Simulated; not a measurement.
# What other settings do to the phonons of (ZnS)1(CuCl)3 [001] superlattice, started as zinc blende, part 2 of 2

Wanted: the effect of changed and faulty phonon settings on (ZnS)1(CuCl)3 [001] superlattice, started as zinc blende.

DFT PBE, scalar-relativistic, plane waves, PAW.

So far. Step 2 (Zone-centre response): Before it was imposed, the acoustic sum rule was missed by 1.5e-4 eV/Å². Small misses are needed for a sound result but don't prove that mesh and cutoff are converged. The lowest optical mode is real, 15.6 cm⁻¹.

The structure was built from a prototype and need not be the compound's stable phase.

### 4. Test: coarser exchange-correlation grid

The change under test: coarser exchange-correlation grid. A coarse grid for exchange and correlation breaks translation symmetry slightly, which shows in the acoustic modes. Against the base run the input also has a 2×2×1 q mesh.

input.yaml

```yaml
crystal:
  lattice:
    - [2.7288545125, 2.7288545125, 0.0]
    - [-2.7893187046, 2.7893187046, 0.0]
    - [0.0, 0.0, 10.6961271241]
  atoms:
    - { symbol: Cl, position: [1.0, 0.5, 0.3814949974] }
    - { symbol: Cl, position: [0.5, 0.0, 0.6289004505] }
    - { symbol: Cl, position: [1.0, 0.5, 0.8754734308] }
    - { symbol: Cu, position: [0.5, 0.5, 0.2289721187] }
    - { symbol: Cu, position: [0.0, 0.0, 0.4898077676] }
    - { symbol: Cu, position: [0.5, 0.5, 0.7394657559] }
    - { symbol: S, position: [0.5, 0.0, 0.1327103278] }
    - { symbol: Zn, position: [0.0, 0.0, 0.0231751514] }
kpoints:
  mp_grid: { grid: [8, 8, 4] }
hamiltonian:
  xc: pbe
scf:
  occupations: { method: fixed }
output:
  eigenvalues: true
phonons:
  method: dfpt
  dielectric: true
  rigid_motions: translations
  qmesh: [2, 2, 1]
  temperatures: { t_max: 1000, t_step: 50 }
  qpath:
    path:
      - [[0.0, 0.0, 0.0], [0.5, 0.0, 0.0], [0.5, 0.5, 0.0], [0.0, 0.5, 0.0], [0.0, 0.0, 0.0], [0.0, 0.0, 0.5], [0.5, 0.0, 0.5], [0.5, 0.5, 0.5], [0.0, 0.5, 0.5], [0.0, 0.0, 0.5]]
      - [[0.5, 0.0, 0.0], [0.5, 0.0, 0.5]]
      - [[0.0, 0.5, 0.0], [0.0, 0.5, 0.5]]
      - [[0.5, 0.5, 0.0], [0.5, 0.5, 0.5]]
    npoints: 10
basis:
  xc_grid: 1
```

Launch:

```bash
> dft run input.yaml --threads 8 --pin off --max-ram 14336MiB --backend cpu --events-out ev --progress --plain --runs-dir out
```

Numbers of over 12 decimals in the logs are rounded to 6 here.

The log of the run:

```text
Warning: phonons: the dynamical matrix that this run interpolates holds no multipole term above the dipole-dipole one, and a site of this crystal is no centre of inversion, so its interpolated transverse optical and acoustic branches and sound speeds can stay off near Gamma, and the density of states and the thermodynamics with them. What a run solves at a wave vector of phonons.qpoints, Gamma apart, where the deck admits one, is free of this, and under fd what a larger phonons.supercell samples
Engine: dft, x86_64-unknown-linux-gnu
Pseudopotentials: kind: paw
Pseudopotential: Cl, paw, valence charge 7, recommended cutoff 420 eV (normal), Cl.paw
Pseudopotential: Cu, paw, valence charge 19, recommended cutoff 420 eV (normal), Cu.paw
Pseudopotential: S, paw, valence charge 6, recommended cutoff 420 eV (normal), S.paw
Pseudopotential: Zn, paw, valence charge 12, recommended cutoff 420 eV (normal), Zn.paw
Functional definition: PBE
  parameter kappa = 0.804
  parameter beta = 0.066725
  exchange = pbe_x(kappa = kappa, mu = beta*pi^2/3)
  correlation = pbe_c(beta = beta)
Crystal: 8 atoms, lattice volume = 162.830 Å³
Basis set: ecut = 420 eV, 3179 PW (Γ)
Bands: 58, of which v1, the nominal top of the filled ones, is band 48 counted from 1 (47 counted from 0)
Symmetry: 4 space group operations
k-points: 132 of 256 (irreducible under 1 space group operation, time reversal used)
Non-local potential: Cl, projectors of the file, l = 0: 2, l = 1: 2, l = 2: 2
Non-local potential: Cu, projectors of the file, l = 0: 3, l = 1: 2, l = 2: 3, l = 3: 1
Non-local potential: S, projectors of the file, l = 0: 2, l = 1: 2, l = 2: 2
Non-local potential: Zn, projectors of the file, l = 0: 2, l = 1: 2, l = 2: 3, l = 3: 1
PAW form: soft (Blöchl's): semilocal exchange-correlation on the pseudo side does not see the compensation charge
PAW one-centre angular grid: Cl, 110 points (default); XC on 64 Gauss nodes
PAW one-centre angular grid: Cu, 590 points (default); XC on 64 Gauss nodes
PAW one-centre angular grid: S, 110 points (default); XC on 64 Gauss nodes
PAW one-centre angular grid: Zn, 590 points (default); XC on 64 Gauss nodes
Initial density: superposition of atomic densities (neutral atoms: chi_scale 0, normalization atom), corrected by the library's trained network
Initial wavefunctions: pseudopotential atomic-orbital guess
Functional: x = pbe(κ = 0.804, μ = 0.219515), c = pbe(β = 0.066725)
SCF iter   1: F=—  HF=-27339.002044 eV  |F-HF|=—  |Δ(HF+E_count)|=         —  Δρ=1.66e-3  dr2=1.50e-2  ethr=1.77e-3  ⟨swp⟩=4.8  Hψ=25196  notcnv=0  defer=1049
preconditioner: auto → Resta (q_TF=auto, 2.498 Å⁻¹)  ε∞=7.6  [insulator: Δε(μ)=0.450 eV  Ē_g=9.621 eV  n_scr=48 (ndim 8)  ℏωp=24.7 eV  f_vac=0.120  ε∞_Penn≈7.6]
SCF iter   2: F=—  HF=-27339.000556 eV  |F-HF|=—  |Δ(HF+E_count)|=   1.49e-3  Δρ=1.02e-3  dr2=4.55e-3  ethr=1.56e-5  ⟨swp⟩=2.1  Hψ=13765  notcnv=0  defer=1056
SCF iter   3: F=—  HF=-27339.000502 eV  |F-HF|=—  |Δ(HF+E_count)|=   5.39e-5  Δρ=1.64e-3  dr2=3.97e-3  ethr=4.74e-6  ⟨swp⟩=2.0  Hψ=13477  notcnv=0  defer=1056
SCF iter   4: F=—  HF=-27338.999599 eV  |F-HF|=—  |Δ(HF+E_count)|=   9.03e-4  Δρ=3.28e-4  dr2=3.50e-4  ethr=4.14e-6  ⟨swp⟩=2.0  Hψ=12551  notcnv=0  defer=1056
SCF iter   5: F=—  HF=-27338.999563 eV  |F-HF|=—  |Δ(HF+E_count)|=   3.62e-5  Δρ=1.63e-4  dr2=4.01e-5  ethr=3.65e-7  ⟨swp⟩=2.0  Hψ=10548  notcnv=0  defer=941
SCF iter   6: F=—  HF=-27338.999572 eV  |F-HF|=—  |Δ(HF+E_count)|=   9.33e-6  Δρ=1.93e-4  dr2=3.98e-5  ethr=4.17e-8  ⟨swp⟩=2.0  Hψ=13475  notcnv=0  defer=561
SCF iter   7: F=—  HF=-27338.999566 eV  |F-HF|=—  |Δ(HF+E_count)|=   5.98e-6  Δρ=5.20e-5  dr2=4.09e-6  ethr=4.14e-8  ⟨swp⟩=2.0  Hψ=13003  notcnv=0  defer=521
SCF iter   8: F=—  HF=-27338.999576 eV  |F-HF|=—  |Δ(HF+E_count)|=   9.53e-6  Δρ=3.76e-5  dr2=1.37e-6  ethr=4.27e-9  ⟨swp⟩=2.0  Hψ=11558  notcnv=0  defer=520
SCF iter   9: F=—  HF=-27338.999576 eV  |F-HF|=—  |Δ(HF+E_count)|=   2.35e-7  Δρ=2.14e-5  dr2=5.17e-7  ethr=1.43e-9  ⟨swp⟩=2.0  Hψ=13261  notcnv=0  defer=520
SCF iter  10: F=—  HF=-27338.999576 eV  |F-HF|=—  |Δ(HF+E_count)|=   7.84e-8  Δρ=9.46e-6  dr2=1.11e-7  ethr=5.39e-10  ⟨swp⟩=2.0  Hψ=13075  notcnv=0  defer=520
[...]
SCF iter  15: F=—  HF=-27338.999576 eV  |F-HF|=—  |Δ(HF+E_count)|=  3.31e-10  Δρ=6.97e-7  dr2=5.41e-10  ethr=1.85e-12  ⟨swp⟩=2.0  Hψ=10545  notcnv=0  defer=520
SCF iter  16: F=-27338.999576 eV  HF=-27338.999576 eV  |F-HF|=2.91e-11  |Δ(HF+E_count)|=  4.73e-11  Δρ=2.33e-7  dr2=8.35e-11  ethr=1.00e-12  ⟨swp⟩=12.5  Hψ=49019  notcnv=0
SCF 1 converged in 16 iterations: F = -27338.999576 eV  dr2 = 8.35e-11
[...]
DFPT response loops at Γ: preconditioner auto → Resta (q_TF=auto, 2.498 Å⁻¹)  ε∞=11.8 (no band partly filled); β = 1.00, the filter's whole step (`scf.mixing.beta` (0.50) is not read by the response loops at its default; to damp them type it under 1.00, their step now; it binds the ground state too); Broyden in place of MSR1
── the response to a field inside a basis, on 18×18×8 k-points: an SCF that follows is theirs, and a resumed run solves both again ──
Bands: 49, of which v1, the nominal top of the filled ones, is band 48 counted from 1 (47 counted from 0)
k-points: 324 of 2592 (time reversal used)
[...]
Eigensolver: Dense (324 Hₖ)
[...]
SCF 1 converged in 8 iterations: F = -27338.810126 eV  dr2 = 2.53e-8
[...]
DFPT response loops at Γ: preconditioner auto → Resta (q_TF=auto, 2.498 Å⁻¹)  ε∞=10.5 (no band partly filled); β = 1.00, the filter's whole step (`scf.mixing.beta` (0.50) is not read by the response loops at its default; to damp them type it under 1.00, their step now; it binds the ground state too); Broyden in place of MSR1
```

Wall time 8 min (8 threads of Intel Xeon Platinum 8259CL at 2.50GHz (Skylake/Cascade Lake), shared host); peak memory 5.4 GiB.

The run was cut off at the time limit after its SCF cycle had converged; no result of it is taken.

The program's message: “Warning: rende”

### 5. Results

- highest optical mode at the zone centre (no LO-TO term), base: 367 cm⁻¹
- lowest optical zone-centre mode, base: 15.6 cm⁻¹

In words: With a typed displacement of 0.3 Å the run was stopped at its time limit after 240 s, which says nothing on the setting. With coarser exchange-correlation grid the run was stopped at its time limit after 477 s, which says nothing on the setting. The starting cell was built on a prototype and not taken from a measurement, so the phase need not exist. These are harmonic frequencies at zero temperature: anharmonic shifts, linewidths and thermal expansion are left out.

[Logs are printed without paths, hosts, clocks, repeated set-up lines and the standing remarks that a program may print on its own settings, such as how far it seeks lower states.]

[Hosts, paths, dates, database ids (printed as entryN), source tags and the programs' standing remarks are cut or masked in the printed files.]
